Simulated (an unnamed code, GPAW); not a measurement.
# 1T-MnS2 under 1T-ZrO2, AA' in an electric field, part 2 of 3

Aim: the dipole that a field along the normal induces in 1T-MnS2 under 1T-ZrO2, AA'.

GPAW 26.7.0 and the unnamed code; unnamed-code plane waves; layer without images along its normal, relaxation of atoms and in-plane cell, with D3(BJ) dispersion (the session's first sound run).

So far. Step 2 (Relaxing the atoms): The relaxation lowered the energy of the cell by 1.17 eV.

**3. The slab's potential**

The work function is the vacuum plateau of the electrostatic potential less the Fermi level; a dipole layer lets the two faces have plateaus of their own.

This step: GPAW, PAW setups; slab in vacuum (GPAW 26.7.0).

The cell differs from the one that the last finished run ended in (c 39.848 → 23.360 Å).

Contents of run.py:

```python
import json
import numpy as np
from ase import Atoms
from gpaw import GPAW, PW

slab = Atoms(
    ['S', 'Mn', 'S', 'O', 'Zr', 'O'],
    positions=[
        [1.63778, 0.94557, 8.00000],
        [0.00000, -0.00000, 9.34630],
        [0.00000, 1.89115, 10.68101],
        [1.63778, 0.94557, 13.44190],
        [0.00000, 1.89115, 14.39530],
        [-0.00000, 0.00000, 15.35948]],
    cell=[[3.27556, -0.0, 0.0], [-1.63778, 2.83672, -0.0], [0.0, -0.0, 23.3595]],
    pbc=[True, True, False],
    magmoms=[0.0, 4.0, 0.0, 0.0, 0.0, 0.0])

slab.calc = GPAW(mode=PW(500), xc='PBE', kpts={'size': (12, 12, 1), 'gamma': True},
                 occupations={'name': 'fermi-dirac', 'width': 0.05}, nbands='140%',
                 convergence={'density': 1e-05}, maxiter=200,
                 poissonsolver={'dipolelayer': 'xy'},
                 symmetry={'tolerance': 1e-3}, txt='slab.txt')
result = {}
energy = slab.get_potential_energy()
fermi = slab.calc.get_fermi_level()
v = slab.calc.get_electrostatic_potential().mean((0, 1)) - fermi
n = slab.calc.get_pseudo_density().mean((0, 1))
L = slab.cell[2, 2]
z = np.arange(len(v)) * L / len(v)
low, high = slab.positions[:, 2].min(), slab.positions[:, 2].max()
below, above = np.interp([low - 5.8, high + 5.8], z, v)
slopes = [np.interp(x, z, np.gradient(v, z)) for x in (low - 5.8, high + 5.8)]
eps = np.array([[slab.calc.get_eigenvalues(k, s) for k in range(len(slab.calc.get_ibz_k_points()))]
                for s in range(slab.calc.get_number_of_spins())]) - fermi
top, bottom = eps[eps < 0].max(), eps[eps > 0].min()
dipole = slab.get_dipole_moment()[2]
print(f'energy {energy:.4f} eV, Fermi level {fermi:.4f} eV, dipole {dipole:.5f} e A')
print(f'potential 5.8 A off the faces, from the Fermi level: lower {below:.4f} eV, upper {above:.4f} eV')
print(f'slope of the potential there: lower {slopes[0]:.5f}, upper {slopes[1]:.5f} eV/A')
print(f'nearest levels on the mesh: {top:.4f} and {bottom:.4f} eV')
print('magnetic moment', round(slab.get_magnetic_moment(), 3))
result.update(energy=energy, fermi=fermi, dipole=dipole, below=below, above=above, slopes=slopes, edges=[top, bottom],
              z=z.tolist(), v=v.tolist(), n=n.tolist(), positions=slab.positions.tolist(),
              forces=slab.get_forces(apply_constraint=False).tolist(), moments=slab.get_magnetic_moments().tolist())
json.dump(result, open('result.json', 'w'))
```

Launch:

```console
OMP_NUM_THREADS=1 OPENBLAS_NUM_THREADS=1 python run.py
```

What it wrote:

```text
energy -46.2029 eV, Fermi level -0.5831 eV, dipole -0.00377 e A
potential 5.8 A off the faces, from the Fermi level: lower 5.7020 eV, upper 5.7661 eV
slope of the potential there: lower -0.00014, upper -0.00042 eV/A
nearest levels on the mesh: -0.0713 and 0.0163 eV
magnetic moment 2.864
```

Numbers from this step:

* dipole along the normal: -0.003773 e·Å
* levels nearest the Fermi level on the mesh: -0.07134, 0.01627 eV from the Fermi level
* upper work function: 5.766 eV
* lower work function: 5.702 eV
* site moments: -0.008503, 2.736, -0.009326, 0.001561, 1.05e-4, 5.92e-5 μB
* sum of the site moments: 2.720 μB

Electrostatic potential energy of an electron (without an applied field's), less the Fermi level, planar mean against z:

z (Å), electrostatic potential energy of an electron (without an applied field's), less the Fermi level, planar mean (eV) and a bar from the least value:
```
      0.0        5.7 ##############################
      0.5        5.7 ##############################
      1.0        5.7 ##############################
      1.5        5.7 ##############################
      2.0        5.7 ##############################
      2.5        5.7 ##############################
      3.0        5.7 ##############################
      3.5        5.7 ##############################
      4.0        5.7 ##############################
      4.5        5.7 ##############################
      5.0        5.7 ##############################
      5.5        5.7 ##############################
      6.0        5.6 ##############################
      6.5        5.3 #############################
      7.0        3.6 ############################
      7.5       -3.8 ###################
      8.0      -17.5 ####
      8.5       -7.4 ###############
      9.0       -8.9 ##############
      9.5      -11.4 ###########
     10.0       -6.2 #################
     10.5      -15.2 #######
     11.0       -9.5 #############
     11.5        2.0 ##########################
     12.0        4.8 #############################
     12.5        4.6 #############################
     13.0        0.2 ########################
     13.5      -12.0 ##########
     14.0      -15.6 ######
     14.5      -21.3 
     15.0      -12.1 ##########
     15.5       -8.1 ###############
     16.0        3.1 ###########################
     16.5        5.3 #############################
     17.0        5.7 ##############################
     17.5        5.7 ##############################
     18.0        5.8 ##############################
     18.5        5.8 ##############################
     19.0        5.8 ##############################
     19.5        5.8 ##############################
     20.0        5.8 ##############################
     20.5        5.8 ##############################
     21.0        5.8 ##############################
     21.5        5.8 ##############################
     22.0        5.8 ##############################
     22.5        5.8 ##############################
     23.0        5.8 ##############################
```

Table of pseudo valence density, planar mean by z:

```
z (Å)  pseudo valence density, planar mean (e/Å³)
    4                                      1.2e-5
    5                                      2.3e-4
    6                                     0.00497
    7                                       0.115
    8                                       0.386
    9                                        1.10
   10                                       0.562
   11                                       0.391
   12                                      0.0552
   13                                       0.395
   14                                       0.868
   15                                       0.805
   16                                       0.202
   17                                     0.00521
   18                                      1.8e-4
```

Site moment by atom:

```
atom  site moment (μB)
  S1             -0.01
 Mn2              2.74
  S3             -0.01
  O4              0.00
 Zr5              0.00
  O6              0.00
```

Force by atom:

```
atom  x (eV/Å)  y (eV/Å)  z (eV/Å)   size
  S1     0.000     0.000    -0.171  0.171
 Mn2     0.000     0.000    -0.044  0.044
  S3     0.000     0.000     0.058  0.058
  O4     0.000     0.000     0.180  0.180
 Zr5     0.000     0.000     0.109  0.109
  O6     0.000     0.000    -0.174  0.174
```

The potential is flat to 4.2e-4 eV/Å where it is read, so the vacuum is wide enough. The geometry is the other program's minimum (found with a dispersion term); here the largest force on a free atom is 0.18 eV/Å.

**4. Field on**

A uniform field along the normal polarises the slab; the atoms stay fixed, so this is the electronic response alone.

Changes to run.py since step 3:

```diff
@@ -4,2 +4,3 @@
 from gpaw import GPAW, PW
+from gpaw.external import ConstantElectricField
 
@@ -22,2 +23,3 @@
                  poissonsolver={'dipolelayer': 'xy'},
+                 external=ConstantElectricField(-0.2, [0, 0, 1]),
                  symmetry={'tolerance': 1e-3}, txt='slab.txt')
```

What it wrote:

```text
energy -46.2108 eV, Fermi level -0.4450 eV, dipole -0.08309 e A
potential 5.8 A off the faces, from the Fermi level: lower 4.7613 eV, upper 6.3804 eV
slope of the potential there: lower -0.00015, upper -0.00042 eV/A
nearest levels on the mesh: -0.0708 and 0.0158 eV
magnetic moment 2.864
```

Numbers from this step:

```
dipole along the normal                                         : -0.08309 e·Å
levels nearest the Fermi level on the mesh                      : -0.07084, 0.01584 eV from the Fermi level
site moments                                                    : -0.009430, 2.736, -0.008550, 0.001496, 1.37e-4, 5.51e-5 μB
potential below the slab, the applied field's own ramp left out : 4.761 eV from the Fermi level
potential above the slab, the applied field's own ramp left out : 6.380 eV from the Fermi level
```

Table of electrostatic potential energy of an electron (without an applied field's), less the Fermi level, planar mean by z:

```
z (Å)  electrostatic potential energy of an electron (without an applied field's), less the Fermi level, planar mean (eV)
  0.0                                                                                                                5.57
  0.5                                                                                                                4.76
  1.0                                                                                                                4.76
  1.5                                                                                                                4.76
  2.0                                                                                                                4.76
  2.5                                                                                                                4.76
  3.0                                                                                                                4.76
  3.5                                                                                                                4.76
  4.0                                                                                                                4.76
  4.5                                                                                                                4.76
  5.0                                                                                                                4.76
  5.5                                                                                                                4.74
  6.0                                                                                                                4.67
  6.5                                                                                                                4.34
  7.0                                                                                                                2.71
  7.5                                                                                                               -4.62
  8.0                                                                                                               -18.2
  8.5                                                                                                               -8.03
  9.0                                                                                                               -9.40
  9.5                                                                                                               -11.9
 10.0                                                                                                               -6.57
 10.5                                                                                                               -15.4
 11.0                                                                                                               -9.62
 11.5                                                                                                                1.89
 12.0                                                                                                                4.76
 12.5                                                                                                                4.66
 13.0                                                                                                               0.275
 13.5                                                                                                               -11.9
 14.0                                                                                                               -15.3
 14.5                                                                                                               -20.9
 15.0                                                                                                               -11.7
 15.5                                                                                                               -7.59
 16.0                                                                                                                3.65
 16.5                                                                                                                5.90
 17.0                                                                                                                6.29
 17.5                                                                                                                6.36
 18.0                                                                                                                6.38
 18.5                                                                                                                6.38
 19.0                                                                                                                6.38
 19.5                                                                                                                6.38
 20.0                                                                                                                6.38
 20.5                                                                                                                6.38
 21.0                                                                                                                6.38
 21.5                                                                                                                6.38
 22.0                                                                                                                6.38
 22.5                                                                                                                6.38
 23.0                                                                                                                6.29
```

Force by atom:

```
atom  x (eV/Å)  y (eV/Å)  z (eV/Å)   size
  S1     0.000    -0.001    -0.160  0.160
 Mn2     0.000     0.000    -0.068  0.068
  S3     0.000     0.001     0.070  0.070
  O4     0.000     0.000     0.268  0.268
 Zr5     0.000     0.000    -0.070  0.070
  O6     0.000     0.000    -0.085  0.085
```

The dipole is now -0.0831 e Å, against -0.0038 in the run without a field.

**5. In a field**

Changes to run.py since step 4:

```diff
@@ -23,3 +23,3 @@
                  poissonsolver={'dipolelayer': 'xy'},
-                 external=ConstantElectricField(-0.2, [0, 0, 1]),
+                 external=ConstantElectricField(-0.1, [0, 0, 1]),
                  symmetry={'tolerance': 1e-3}, txt='slab.txt')
```

What it wrote:

```text
energy -46.2045 eV, Fermi level -0.5138 eV, dipole -0.04318 e A
potential 5.8 A off the faces, from the Fermi level: lower 5.2311 eV, upper 6.0730 eV
slope of the potential there: lower -0.00015, upper -0.00042 eV/A
nearest levels on the mesh: -0.0711 and 0.0160 eV
magnetic moment 2.864
```

Numbers from this step:

```yaml
dipole_along_the_normal: -0.04318 e·Å
levels_nearest_the_fermi_level_on_the_mesh: -0.07107, 0.01598 eV from the Fermi level
site_moments: -0.008971, 2.736, -0.008923, 0.001523, 1.22e-4, 5.68e-5 μB
potential_below_the_slab_the_applied_field_s_own_ramp_left_out: 5.231 eV from the Fermi level
potential_above_the_slab_the_applied_field_s_own_ramp_left_out: 6.073 eV from the Fermi level
```

The electrostatic potential energy of an electron (without an applied field's), less the Fermi level, planar mean oscillates, so the rows of the table below give means over windows of 1 Å about each position, cut where the curve ends. Its maxima inside the range that stand out by 2 % of the span (Å: eV): 8.7: -6.33, 10.0: -6.40, 12.2: 4.99. Its minima: 8.0: -18.0, 9.3: -12.5, 10.7: -17.8, 14.4: -21.8.

Electrostatic potential energy of an electron (without an applied field's), less the Fermi level, planar mean against z; means over each step:

```
z (Å)  electrostatic potential energy of an electron (without an applied field's), less the Fermi level, planar mean (eV)
    0                                                                                                                5.39
    1                                                                                                                5.23
    2                                                                                                                5.23
    3                                                                                                                5.23
    4                                                                                                                5.23
    5                                                                                                                5.22
    6                                                                                                                5.10
    7                                                                                                                2.21
    8                                                                                                               -12.6
    9                                                                                                               -9.34
   10                                                                                                               -9.15
   11                                                                                                               -9.05
   12                                                                                                                4.30
   13                                                                                                               -1.65
   14                                                                                                               -16.2
   15                                                                                                               -13.7
   16                                                                                                                1.82
   17                                                                                                                5.94
   18                                                                                                                6.07
   19                                                                                                                6.07
   20                                                                                                                6.07
   21                                                                                                                6.07
   22                                                                                                                6.07
   23                                                                                                                6.01
```

Force by atom:

```
atom  x (eV/Å)  y (eV/Å)  z (eV/Å)   size
  S1     0.000    -0.001    -0.165  0.165
 Mn2     0.000     0.000    -0.056  0.056
  S3     0.000     0.001     0.064  0.064
  O4     0.000     0.000     0.224  0.224
 Zr5     0.000     0.000     0.020  0.020
  O6     0.000     0.000    -0.129  0.129
```

The dipole is now -0.0432 e Å, against -0.0038 in the run without a field.

**6. Field on**

Changes to run.py since step 5:

```diff
@@ -23,3 +23,3 @@
                  poissonsolver={'dipolelayer': 'xy'},
-                 external=ConstantElectricField(-0.1, [0, 0, 1]),
+                 external=ConstantElectricField(-0.05, [0, 0, 1]),
                  symmetry={'tolerance': 1e-3}, txt='slab.txt')
```

What it wrote:

```text
energy -46.2028 eV, Fermi level -0.5484 eV, dipole -0.02322 e A
potential 5.8 A off the faces, from the Fermi level: lower 5.4664 eV, upper 5.9195 eV
slope of the potential there: lower -0.00015, upper -0.00042 eV/A
nearest levels on the mesh: -0.0712 and 0.0161 eV
magnetic moment 2.864
```

(Part 2 of 3 ends here.)

[Logs are printed without paths, hosts, clocks, repeated set-up lines and the standing remarks that a program may print on its own settings, such as how far it seeks lower states.]

[Hosts, paths, dates, database ids (printed as entryN), source tags and the programs' standing remarks are cut or masked in the printed files.]
